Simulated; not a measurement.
# Calculated records

### Convergence of a linear-scaling basis for random wurtzite alloy of AlN and GaN (72 atoms)

The cell holds 72 atoms: 32 Ga, 36 N and 4 Al. Cell: a = 9.541 Å, b = 9.541 Å, c = 10.325 Å, α = 90.0°, β = 90.0°, γ = 120.0°. It derives from AlN (wurtzite) and GaN, repeated 3×3×2. wurtzite AlN, 3 x 3 x 2 conventional cells, 32 of 36 Al sites given to Ga at random (x = 0.889), lattice by Vegard's rule (a = 3.18 A, c = 5.162 A); not relaxed, displaced by a Gaussian of 0.02 A.

- method: Kohn-Sham DFT, PBE, PAW (set soft_2), plane waves (and 2 further levels or steps)
- program: unnamed code
- settings of one run: cutoff 420 eV, 1×1×1 k-mesh, fixed occupations
- cost: 6 runs, 11 min in all on 4 threads of Arm Neoverse V2, shared host (the runs of this entry)
- notes: One k-point samples the zone, so gaps and level spacings can miss the band edges. The geometry was built by rule, was displaced at random and isn’t relaxed at this level: its force components are 0.47 eV/Å r.m.s. The host structure and its lattice constant were typed by rule, without a check against the phase diagram. Only the Γ point is sampled, in a cell whose shortest periodic width is 8 Å.
- free energy per atom: -1903.6616 eV/atom
- density: 5.8 g/cm³
- pressure: 5.847 GPa
- r.m.s. force component: 0.4689 eV/Å
- spacing of highest filled and lowest empty level: 2.085 eV
- wall time of the 6 DFT runs: 11 min

Against plane waves at 420 eV, the forces differ by 0.57 meV/Å (0.12 %) with support functions medium. At 72 atoms the fastest of the runs at a preset level, support functions low, takes roughly 10 times the time of plane waves (whose run also made extra analyses, so the like-for-like ratio is larger), in 13 SCF cycles against 8.

[Hosts, paths, dates, database ids (printed as entryN), source tags and the programs' standing remarks are cut or masked in the printed files.]
